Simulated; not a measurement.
# Si(111) with OH on 50 % of the top atoms and H on the rest: bands and core levels

Aim: core-level components, unfolded bands and work function of Si(111) with OH on 50 % of the top atoms and H on the rest.

Calculated with an electronic-structure code; DFT, PBE, plane-wave PAW, scalar-relativistic; PAW set soft_1, in the first sound run; inputs show where later runs differ.

Most raw output is cut from this account.

## 1. Set-up

The cell holds 34 atoms: 8 H, 2 O and 24 Si. Cell: a = 7.679 Å, b = 7.679 Å, c = 24.634 Å, α = 90.0°, β = 90.0°, γ = 60.0°. It derives from Si. How the cell was made: terminated face; group: OH; share of top atoms: 0.5; rest: H; oxygen in back bonds: 0; lower face: H. Regions: ad, 6 atoms (2 O and 4 H); L1, 4 atoms (4 Si); L2, 4 atoms (4 Si); L3, 4 atoms (4 Si); mid, 4 atoms (4 Si); rest, 12 atoms (8 Si and 4 H). Vacuum lies along c.

## 2. Relaxation

Levels and vacuum steps follow bond lengths, so the atoms are relaxed first. 12 atoms are held to stand for the bulk. A dipole correction cancels the field between unlike faces.

The input, input.yaml:

```yaml
crystal:
  lattice:
    - [7.6791796437, 0.0, 0.0]
    - [3.8395898218, 6.6503646517, 0.0]
    - [0.0, 0.0, 24.6337769138]
  atoms:
    - { symbol: H, position: [0.114595574, 0.0, 0.715837323] }
    - { symbol: H, position: [0.614595574, 0.0, 0.715837323] }
    - { symbol: O, position: [0.0, 0.0, 0.699599455] }
    - { symbol: O, position: [0.5, 0.0, 0.699599455] }
    - { symbol: H, position: [0.0, 0.5, 0.685391322] }
    - { symbol: H, position: [0.5, 0.5, 0.685391322] }
    - { symbol: Si, position: [0.0, 0.0, 0.629776626] }
    - { symbol: Si, position: [0.5, 0.0, 0.629776626] }
[... 22 atom lines left out ...]
    - { symbol: H, position: [0.0, 0.0, 0.284162677] }
    - { symbol: H, position: [0.5, 0.0, 0.284162677] }
    - { symbol: H, position: [0.0, 0.5, 0.284162677] }
    - { symbol: H, position: [0.5, 0.5, 0.284162677] }
kpoints:
  mp_grid: { grid: [3, 3, 1] }
scf:
  occupations: { method: fermi_dirac, width: 0.02 }
  n_extra_bands: 24
hamiltonian:
  xc: pbe
  pseudopotentials: { kind: paw, paw: { folder: soft_1 } }
output:
  forces: true
  write_potential: true
  volumetric_format: []
efield:
  axis: 3
  dipole_correction: true
relax:
  f_tol: 0.03
  max_steps: 70
  constraints: [{ sites: [22, 23, 24, 25, 26, 27, 28, 29, 30, 31, 32, 33] }]
```

Launch:

```sh
dft run input.yaml --threads 4 --pin off --max-ram 11264MiB --backend cpu --events-out ev --progress --plain --runs-dir out
```

It took 63 s on 4 threads of Intel Xeon Platinum 8488C (Sapphire Rapids), shared host; peak memory 2.3 GiB; 4 min of CPU time.

Step by step:

| step | energy less that of the first step (eV) | largest force component (eV/Å) |
| --- | --- | --- |
| 1 | 0.0000 | 2.8722 |
| 2 | -0.3077 | 1.0992 |
| 3 | -0.3643 | 0.7577 |
| 4 | -0.3822 | 0.6454 |
| 5 | -0.3994 | 0.2970 |
| 6 | -0.4024 | 0.2681 |
| 7 | -0.4067 | 0.0062 |
| 8 | -0.4067 | 0.0085 |

Forces are held to the 2 operations that the run works with; a distortion that breaks them can't arise in this run.

The atoms that moved most (Å):

| atom | dx | dy | dz | length |
| --- | --- | --- | --- | --- |
| H1 | -0.178 | 0.108 | 0.083 | 0.224 |
| H2 | -0.178 | 0.108 | 0.083 | 0.224 |
| H6 | -0.001 | -0.017 | 0.157 | 0.158 |
| H5 | -0.001 | -0.017 | 0.157 | 0.158 |
| O4 | -0.128 | -0.059 | 0.005 | 0.141 |
| O3 | -0.128 | -0.059 | 0.005 | 0.141 |
| Si7 | -0.013 | -0.017 | 0.043 | 0.048 |
| Si8 | -0.013 | -0.017 | 0.043 | 0.048 |

This step gave:

```yaml
free_energy: -16521.4410 eV
fermi_energy: 0.2887 eV
symmetry_operations: 2
gap_on_the_k_mesh: 1.056 eV
ionisation_potential_upper_face: 4.522 eV
upper_vacuum_level_less_the_lowest_empty_level_kohn_sham_affinity: 3.467 eV
ionisation_potential_lower_face: 4.617 eV
```

The relaxation ends 12 meV an atom lower, with a largest force component of 0.0085 eV/Å on the free atoms.

## 3. Layer-resolved bands, DOS and potential

The main run: bands along the zone's path, each state's share in the top and middle regions, the DOS and the planar potential. The cell holds 4 small cells, so the bands are unfolded.

The input, input.yaml:

```yaml
crystal:
  lattice:
    - [7.6791796437, 0.0, 0.0]
    - [3.8395898218, 6.6503646517, 0.0]
    - [0.0, 0.0, 24.6337769138]
  atoms:
    - { symbol: H, position: [0.0832535334, 0.0162032359, 0.7191959049] }
    - { symbol: H, position: [0.5832535334, 0.0162032359, 0.7191959049] }
    - { symbol: O, position: [-0.0122167323, -0.008880276, 0.6998225819] }
    - { symbol: O, position: [0.4877832677, -0.008880276, 0.6998225819] }
    - { symbol: H, position: [0.0011693717, 0.4975008959, 0.6917635974] }
    - { symbol: H, position: [0.5011693717, 0.4975008959, 0.6917635974] }
    - { symbol: Si, position: [-0.0004743796, -0.0025156572, 0.6315253116] }
    - { symbol: Si, position: [0.4995256204, -0.0025156572, 0.6315253116] }
[... 22 atom lines left out ...]
    - { symbol: H, position: [0.0, 0.0, 0.284162677] }
    - { symbol: H, position: [0.5, 0.0, 0.284162677] }
    - { symbol: H, position: [0.0, 0.5, 0.284162677] }
    - { symbol: H, position: [0.5, 0.5, 0.284162677] }
kpoints:
  mp_grid: { grid: [3, 3, 1] }
scf:
  occupations: { method: fermi_dirac, width: 0.02 }
  n_extra_bands: 36
hamiltonian:
  xc: pbe
  pseudopotentials: { kind: paw, paw: { folder: soft_1 } }
output:
  forces: true
  write_potential: true
  volumetric_format: []
  dos:
    projected:
      site_lists:
        adsorbate: [2, 0, 3, 1, 4, 5]
        layer_1: [6, 7, 8, 9]
        layer_2: [10, 11, 12, 13]
        layer_3: [14, 15, 16, 17]
        middle: [18, 19, 20, 21]
        other_layers: [22, 23, 24, 25, 26, 27, 28, 29, 30, 31, 32, 33]
    de: 0.05
    e_range: [-30, 12]
    method: { smearing: { sigma: 0.12, scheme: gaussian } }
  eigenstates:
    kpoints:
      - [0.33333333, -0.33333333, 0.0]
      - [0.25, -0.375, 0.0]
      - [0.16666667, -0.41666667, 0.0]
      - [0.08333333, -0.45833333, 0.0]
      - [0.0, 0.5, 0.0]
      - [-0.08333333, 0.45833333, 0.0]
      # [... 29 more points ...]
      - [0.25, 0.5, 0.0]
      - [0.29166667, -0.41666667, 0.0]
    e_range: [-8.0, 6.0]
    unfold:
      supercell_matrix: [[2, 0, 0], [0, 2, 0], [0, 0, 1]]
      layers:
        axis: 3
        edges: [0.121784, 0.386179, 0.397608, 0.60575, 0.615125, 0.881572]
efield:
  axis: 3
  dipole_correction: true
```

Wall time 2.3 min (4 threads); peak memory 4.6 GiB; 9.1 min of CPU time.

Numbers from this step:

| Item | Value |
| --- | --- |
| Fermi energy | 0.2889 eV |
| zero of energy | valence-band maximum |
| share of occupied states in no projected shell | 0.0119 of the occupied states in the window |

A(k,E), total over k along the path and E. Zero: valence-band maximum.

Ten even steps from '_' (0.0 eV⁻¹) to '@' (7.8 eV⁻¹), each cell a mean:
```
--::::========++==++::::....::==**------::......____..------
....::--++****++----**==----**##++==--::----::::::::----::..
______..::--==++++****%%@@@@##==::::::........::::----..____
..............::========++====----::::::..........::==::::..
------------::::::--==--::--==--::::::::--......::::....::--
......______________..::--::....::::::::--======----........
____________________________________..........::::__________
__________________________________________......____________
______________________..::..________________________________
__________________..--==++++--::..__________________________
______________..----==++======--::::::......________________
______......::--======--::::==++==------::::::::::..________
::......__::----::--::______..::::::::::------------::::::::
::::::--====--::--::__________..::::::..::::::::::--::::::::
::::------::::--::______________..::::..........::------::::
::------::::--::....................::::::..::::::::::----::
====----::::..............______....::::::::::::::::----====
..............______________________....________________....
________..................................__________________
____........__________________________........______________
::::::....................................::::::::::::::::::
::........______________________________................::::
```
Columns: k along the path (Å⁻¹) from 0 to 2.58; rows upwards: E (eV) from -7.18 to 4.87.

A(k,E), top over k along the path and E. Zero: valence-band maximum.

Ten even steps from '0' (0.01 eV⁻¹) to '9' (1.58 eV⁻¹), each cell a mean:
```
332345565421112455553211111443
222345666686557864333222223322
000112345668997422211122223100
111000123334443332221111123211
222222222332112322222111221122
000000001112332222222343321110
000000000000110000111111100000
000000000000000000000000000000
000000000001210000000000000000
000000000134553210000000000000
000000013233223322221100000000
000111232322112332322222211000
221112322210001121112233232222
223343222110000122221111122222
233333332111111113221111123332
333333433334444432233444433333
555544333333333334454444445665
333222211111111111121222222223
111111222222222222211000001111
011111000000000000122211111100
222111111111111111111222222222
321111111111111110011122222233
```
Columns: k along the path (Å⁻¹) from 0 to 2.58; rows upwards: E (eV) from -7.18 to 4.87.

A(k,E), middle over k along the path and E. Zero: valence-band maximum.

Ten even steps from '0' (0.03 eV⁻¹) to '9' (3.10 eV⁻¹), each cell a mean:
```
323544543521012462222111001333
112378763253224655334433323321
000234556778997532322222343200
122111235566665432221111136421
544444444454345432234211232245
111100000012431133223454442221
000000000000100001232223310000
000000000000000000001111000000
000000000001221000000000000000
000000000234554221000000000000
000000023356775322221100000000
000122245665346764333222210000
322112433330001334444444343233
333455434200000132223334433333
233333232000000012222222344332
222222221111111111221111112222
333221210000000001211111112333
211002100000000000120000000012
000121110000000000112000000000
001211000000000000011210000000
332111111111111111111223333333
221110000000000000001112211122
```
Columns: k along the path (Å⁻¹) from 0 to 2.58; rows upwards: E (eV) from -7.18 to 4.87.

A(k,E), bottom over k along the path and E. Zero: valence-band maximum.

Values in eV⁻¹, 12 rows by 16 columns, each cell a mean:
```
0.66 0.68 1.13 1.21 1.12 1.17 0.59 0.77 1.57 0.95 0.77 0.59 0.42 0.33 0.84 0.72
0.16 0.33 0.43 0.78 1.11 1.28 1.82 1.64 0.78 0.48 0.35 0.37 0.46 0.62 0.53 0.15
0.50 0.38 0.36 0.38 0.45 0.68 0.72 0.74 0.65 0.54 0.51 0.43 0.34 0.59 0.36 0.51
0.03 0.03 0.03 0.03 0.04 0.05 0.16 0.10 0.08 0.22 0.39 0.54 0.64 0.29 0.08 0.03
0.01 0.01 0.02 0.02 0.03 0.10 0.34 0.23 0.07 0.04 0.04 0.05 0.05 0.02 0.01 0.01
0.01 0.02 0.03 0.09 0.38 0.92 1.18 1.13 0.66 0.34 0.19 0.11 0.07 0.03 0.02 0.01
0.11 0.17 0.24 0.60 0.79 0.74 0.31 0.46 0.79 0.69 0.71 0.68 0.67 0.43 0.18 0.11
0.39 0.49 0.82 0.64 0.60 0.13 0.04 0.05 0.34 0.48 0.33 0.40 0.42 0.63 0.57 0.39
1.14 1.06 0.76 0.62 0.29 0.24 0.25 0.25 0.25 0.49 0.61 0.53 0.58 0.66 0.96 1.13
0.25 0.19 0.17 0.19 0.17 0.17 0.16 0.17 0.17 0.19 0.24 0.22 0.19 0.17 0.20 0.25
0.05 0.18 0.30 0.29 0.27 0.20 0.17 0.19 0.23 0.30 0.32 0.21 0.06 0.05 0.05 0.05
0.40 0.35 0.32 0.27 0.21 0.24 0.27 0.25 0.23 0.21 0.30 0.41 0.45 0.45 0.43 0.40
```
Columns: k along the path (Å⁻¹) from 0 to 2.58; rows upwards: E (eV) from -7.18 to 4.87.

Peaks of A(k,E) at the labelled points: for each region the eleven nearest the zero at most, each over 6 % of that point's highest, less those above the energy where the solved bands run out; weight and spread sum the levels within three half widths or 0.3 eV, so near peaks share levels. Peaks of the spectral function, the first 40 of 131 rows:

| point | weight on | E (eV) | A (1/eV) | weight near the peak | rms spread of levels (eV) |
| --- | --- | --- | --- | --- | --- |
| K | total | -4.3 | 3.608 | 2.006 | 0.171 |
| K | total | -3.98 | 4.968 | 1.656 | 0.044 |
| K | total | -3.62 | 2.297 | 0.484 | 0.024 |
| K | total | -3.28 | 3.531 | 1.328 | 0.063 |
| K | total | -2.78 | 0.948 | 0.134 | 0 |
| K | total | -2.28 | 4.428 | 1.789 | 0.07 |
| K | total | -1.8 | 0.898 | 0.204 | 0.061 |
| K | total | 2.12 | 2.81 | 0.785 | - |
| K | total | 2.6 | 5.203 | 2.156 | 0.078 |
| K | total | 3.44 | 0.534 | 0.109 | 0.054 |
| K | total | 4.04 | 1.377 | 0.522 | 0.105 |
| K | top | -4 | 0.842 | 0.628 | 0.157 |
| K | top | -3.62 | 0.709 | 0.181 | 0.022 |
| K | top | -3.18 | 0.769 | 0.271 | 0.061 |
| K | top | -2.78 | 0.341 | 0.073 | 0 |
| K | top | -2.2 | 0.72 | 0.302 | 0.097 |
| K | top | -1.78 | 0.341 | 0.098 | 0.064 |
| K | top | -1.24 | 0.152 | 0.039 | 0 |
| K | top | 2.12 | 0.468 | 0.132 | 0 |
| K | top | 2.58 | 0.778 | 0.315 | 0.078 |
| K | top | 3.44 | 0.138 | 0.034 | 0.066 |
| K | top | 4.04 | 0.373 | 0.155 | 0.116 |
| K | middle | -4 | 1.222 | 0.585 | 0.156 |
| K | middle | -3.62 | 0.752 | 0.156 | 0.022 |
| K | middle | -3.28 | 1.459 | 0.559 | 0.063 |
| K | middle | -2.78 | 0.401 | 0.045 | 0 |
| K | middle | -2.28 | 2.724 | 1.12 | 0.07 |
| K | middle | -1.8 | 0.443 | 0.088 | 0.053 |
| K | middle | 2.12 | 1.924 | 0.551 | - |
| K | middle | 2.58 | 2.893 | 1.195 | 0.079 |
| K | middle | 3.44 | 0.245 | 0.046 | 0.04 |
| K | middle | 4.04 | 0.563 | 0.205 | 0.096 |
| K | middle | 4.36 | 0.73 | 0.245 | 0.091 |
| K | bottom | -6.64 | 1.45 | 0.455 | 0.004 |
| K | bottom | -3.96 | 2.594 | 0.925 | 0.043 |
| K | bottom | -3.6 | 0.673 | 0.109 | 0.023 |
| K | bottom | -3.3 | 1.246 | 0.506 | 0.126 |
| K | bottom | -2.3 | 0.908 | 0.32 | 0.055 |
| K | bottom | 2.12 | 0.366 | 0.09 | 0 |
| K | bottom | 2.6 | 1.309 | 0.548 | 0.078 |

The DOS has structure finer than the step of the table below, so its rows give means over 1 eV, whole bins alone (the curve runs from -22.5 to 4.65 eV). Peaks (eV: height): total -2.9: 25.9, -2.3: 24.6, 3.4: 23.9, 4.2: 40.1; Si 3p -2.9: 21.3, -2.3: 21.7, -1.7: 20.6, 4.2: 21.2; Si 3s -10.7: 8.67, -9.6: 8.40, -9.3: 8.10, -6.7: 8.62; O 2p -8.0: 2.57, -5.2: 2.42, -4.4: 5.49, -3.9: 4.46; H 1s -20.6: 2.31, -4.0: 2.86, -2.9: 1.60, 4.1: 1.83.

Table of DOS by E, zero at the valence-band maximum; means over each step; values in states/eV/cell:

| E (eV) | total | Si 3p | Si 3s | O 2p | H 1s | O 2s |
| --- | --- | --- | --- | --- | --- | --- |
| -21 | 2.75 | 0.183 | 0.122 | 0.0662 | 0.363 | 1.99 |
| -20 | 1.25 | 0.0827 | 0.0549 | 0.0298 | 0.164 | 0.905 |
| -19 | 0 | 0 | 0 | 0 | 0 | 0 |
| -18 | 0 | 0 | 0 | 0 | 0 | 0 |
| -17 | 0 | 0 | 0 | 0 | 0 | 0 |
| -16 | 0 | 0 | 0 | 0 | 0 | 0 |
| -15 | 0 | 0 | 0 | 0 | 0 | 0 |
| -14 | 0 | 0 | 0 | 0 | 0 | 0 |
| -13 | 0 | 0 | 0 | 0 | 0 | 0 |
| -12 | 0.213 | 0.0126 | 0.193 | 0.00142 | 0.00384 | 1.4e-4 |
| -11 | 4.24 | 0.752 | 3.26 | 0.0783 | 0.106 | 0.00438 |
| -10 | 7.84 | 1.77 | 5.27 | 0.451 | 0.277 | 0.00488 |
| -9 | 10.1 | 2.36 | 6.03 | 1.06 | 0.590 | 0.00626 |
| -8 | 5.77 | 1.57 | 2.80 | 0.819 | 0.493 | 0.0403 |
| -7 | 8.23 | 3.50 | 3.69 | 0.315 | 0.597 | 0.0457 |
| -6 | 8.78 | 4.05 | 3.24 | 0.511 | 0.771 | 0.0929 |
| -5 | 5.72 | 2.41 | 1.14 | 1.45 | 0.536 | 0.117 |
| -4 | 17.1 | 10.2 | 1.30 | 3.50 | 1.85 | 0.0436 |
| -3 | 15.4 | 12.6 | 0.759 | 0.986 | 0.882 | 0.0171 |
| -2 | 18.3 | 16.4 | 0.720 | 0.611 | 0.393 | 0.0175 |
| -1 | 8.40 | 7.62 | 0.119 | 0.231 | 0.287 | 0.00704 |
| 0 | 1.82 | 1.74 | 0.00162 | 0.0261 | 0.00114 | 9.4e-4 |
| 1 | 2.15 | 1.22 | 0.553 | 0.0131 | 0.0385 | 0.00937 |
| 2 | 12.0 | 6.61 | 2.92 | 0.119 | 0.396 | 0.0960 |
| 3 | 19.4 | 11.2 | 3.13 | 0.119 | 0.941 | 0.104 |
| 4 | 25.8 | 13.8 | 2.79 | 0.112 | 1.20 | 0.0795 |

Sums over each group's atoms; a table of it gives point samples, which can step over narrow peaks. DOS of the group against E, zero at the valence-band maximum; 7 of 14 lines; values in states/eV:

| E (eV) | other layers: Si 3p | layer 2: Si 3p | middle: Si 3p | layer 3: Si 3p | adsorbate: O 2p | layer 1: Si 3p | other layers: Si 3s |
| --- | --- | --- | --- | --- | --- | --- | --- |
| -14 | 0 | 0 | 0 | 0 | 0 | 0 | 0 |
| -12 | 3.2e-5 | 1.4e-5 | 0 | 0 | 1.0e-5 | 2.3e-5 | 3.8e-4 |
| -10 | 0.543 | 0.323 | 0.207 | 0.206 | 0.470 | 0.233 | 2.01 |
| -8 | 0.873 | 0.0811 | 0.0328 | 0.617 | 1.87 | 0.883 | 1.63 |
| -6 | 1.01 | 0.494 | 0.958 | 0.953 | 0.340 | 0.735 | 0.854 |
| -4 | 8.28 | 1.28 | 0.969 | 0.975 | 3.44 | 1.49 | 0.228 |
| -2 | 4.10 | 2.03 | 2.15 | 2.31 | 0.265 | 1.31 | 0.166 |
| 0 | 0.379 | 0.266 | 0.311 | 0.268 | 0.0191 | 0.355 | 1.2e-4 |
| 2 | 2.46 | 1.23 | 1.76 | 1.71 | 0.165 | 1.58 | 1.09 |
| 4 | 2.83 | 1.41 | 1.72 | 1.24 | 0.119 | 1.22 | 0.851 |

This run's widths, added to any smearing of the DOS itself: Gaussian 0.15 eV, Lorentzian 0.05 eV plus 0.05 an eV of depth. The intensity by binding energy, zero at the valence-band maximum; values in % of the maximum within 13 eV:

| binding energy (eV) | 21.2 eV | 100 eV | 1486.7 eV | 9251.7 eV |
| --- | --- | --- | --- | --- |
| 0 | 2.46 | 4.80 | 5.79 | 1.83 |
| 2 | 25.0 | 41.3 | 53.0 | 20.5 |
| 4 | 97.3 | 93.3 | 59.0 | 28.3 |
| 6 | 22.5 | 28.1 | 63.7 | 56.0 |
| 8 | 30.9 | 33.2 | 60.0 | 56.4 |
| 10 | 17.5 | 24.1 | 78.6 | 79.3 |
| 12 | - | 2.48 | 9.86 | 10.0 |
| 14 | - | 0.801 | 2.12 | 1.91 |
| 16 | - | 0.762 | 1.65 | 1.23 |
| 18 | - | 1.63 | 3.14 | 1.88 |
| 20 | - | 17.0 | 31.4 | 17.0 |
| 22 | - | 4.30 | 7.98 | 4.39 |

Maxima picked by a test of local sharpness, so broad peaks and shoulders can be missing; peaks within 0.45 eV of a curve's cut are left out. Valence peaks, by row, the first 40 of 46 rows:

| photon energy (eV) | binding energy (eV) | height (% of the maximum within 13 eV) | main shell | its share (%) |
| --- | --- | --- | --- | --- |
| 21.2 | 9.227 | 31.21 | O 2p | 68.35 |
| 21.2 | 8.677 | 28.14 | O 2p | 68.39 |
| 21.2 | 7.927 | 32.41 | O 2p | 73.18 |
| 21.2 | 7.177 | 20.48 | O 2p | 55.25 |
| 21.2 | 6.327 | 24.18 | O 2p | 50.12 |
| 21.2 | 5.127 | 44.55 | O 2p | 77.38 |
| 21.2 | 4.277 | 100 | O 2p | 83.02 |
| 21.2 | 3.927 | 98.36 | O 2p | 76.11 |
| 21.2 | 2.877 | 51.7 | O 2p | 56.98 |
| 21.2 | 2.277 | 33.29 | O 2p | 49.97 |
| 21.2 | 1.677 | 37.4 | O 2p | 49.99 |
| 21.2 | 0.4271 | 7.201 | Si 3p | 59.53 |
| 100 | 20.58 | 32.7 | O 2s | 91.96 |
| 100 | 9.277 | 37.48 | O 2p | 52.69 |
| 100 | 8.677 | 32.22 | O 2p | 55.34 |
| 100 | 7.927 | 34.87 | O 2p | 63.02 |
| 100 | 7.127 | 24.77 | O 2p | 42.04 |
| 100 | 6.377 | 30.67 | O 2p | 35.24 |
| 100 | 5.127 | 46.36 | O 2p | 68.87 |
| 100 | 4.327 | 100 | O 2p | 77.36 |
| 100 | 3.927 | 94 | O 2p | 73.77 |
| 100 | 2.877 | 63.22 | Si 3p | 51.46 |
| 100 | 2.277 | 52.63 | Si 3p | 65.69 |
| 100 | 1.677 | 57.59 | Si 3p | 65.25 |
| 100 | 0.4271 | 14.96 | Si 3p | 82.23 |
| 1487 | 20.58 | 60.39 | O 2s | 95.33 |
| 1487 | 9.327 | 100 | Si 3s | 90.35 |
| 1487 | 7.927 | 61.16 | Si 3s | 81.95 |
| 1487 | 6.577 | 87.53 | Si 3s | 79.21 |
| 1487 | 5.177 | 45.8 | Si 3s | 58.92 |
| 1487 | 3.727 | 62.09 | Si 3p | 48.29 |
| 1487 | 2.877 | 65.94 | Si 3p | 70.3 |
| 1487 | 2.277 | 65.38 | Si 3p | 74.49 |
| 1487 | 1.677 | 68.07 | Si 3p | 76.68 |
| 1487 | 0.4271 | 17.7 | Si 3p | 92.36 |
| 9252 | 20.58 | 32.65 | O 2s | 93.33 |
| 9252 | 9.377 | 100 | Si 3s | 98.13 |
| 9252 | 7.927 | 57.14 | Si 3s | 95.37 |
| 9252 | 6.577 | 80.29 | Si 3s | 94.42 |
| 9252 | 5.177 | 34.12 | Si 3s | 84.79 |

From the valence-band maximum. Planar mean, electrostatic potential against z:

| z (Å) | planar mean, electrostatic potential (eV) |
| --- | --- |
| 0.0 | 4.57 |
| 0.5 | 4.59 |
| 1.0 | 4.61 |
| 1.5 | 4.62 |
| 2.0 | 4.62 |
| 2.5 | 4.62 |
| 3.0 | 4.62 |
| 3.5 | 4.62 |
| 4.0 | 4.62 |
| 4.5 | 4.62 |
| 5.0 | 4.61 |
| 5.5 | 4.59 |
| 6.0 | 4.48 |
| 6.5 | 3.95 |
| 7.0 | 2.24 |
| 7.5 | 1.78 |
| 8.0 | -3.74 |
| 8.5 | -7.56 |
| 9.0 | -9.48 |
| 9.5 | -5.47 |
| 10.0 | -0.111 |
| 10.5 | 1.97 |
| 11.0 | -2.02 |
| 11.5 | -6.34 |
| 12.0 | -10.1 |
| 12.5 | -6.41 |
| 13.0 | -2.13 |
| 13.5 | 1.96 |
| 14.0 | -0.0131 |
| 14.5 | -5.42 |
| 15.0 | -9.39 |
| 15.5 | -7.71 |
| 16.0 | -3.97 |
| 16.5 | 1.58 |
| 17.0 | 1.05 |
| 17.5 | 1.56 |
| 18.0 | 3.65 |
| 18.5 | 4.40 |
| 19.0 | 4.50 |
| 19.5 | 4.52 |
| 20.0 | 4.52 |
| 20.5 | 4.52 |
| 21.0 | 4.52 |
| 21.5 | 4.52 |
| 22.0 | 4.52 |
| 22.5 | 4.52 |
| 23.0 | 4.52 |
| 23.5 | 4.53 |
| 24.0 | 4.54 |

(Part 1 of 2 ends here.)

[Logs are printed without paths, hosts, clocks, repeated set-up lines and the standing remarks that a program may print on its own settings, such as how far it seeks lower states.]

[Hosts, paths, dates, database ids (printed as entryN), source tags and the programs' standing remarks are cut or masked in the printed files.]

[Maps of the electrostatic potential energy from the program leave out the sawtooth potential of an applied field or a dipole correction, so their vacuum need not be flat; work functions include it.]
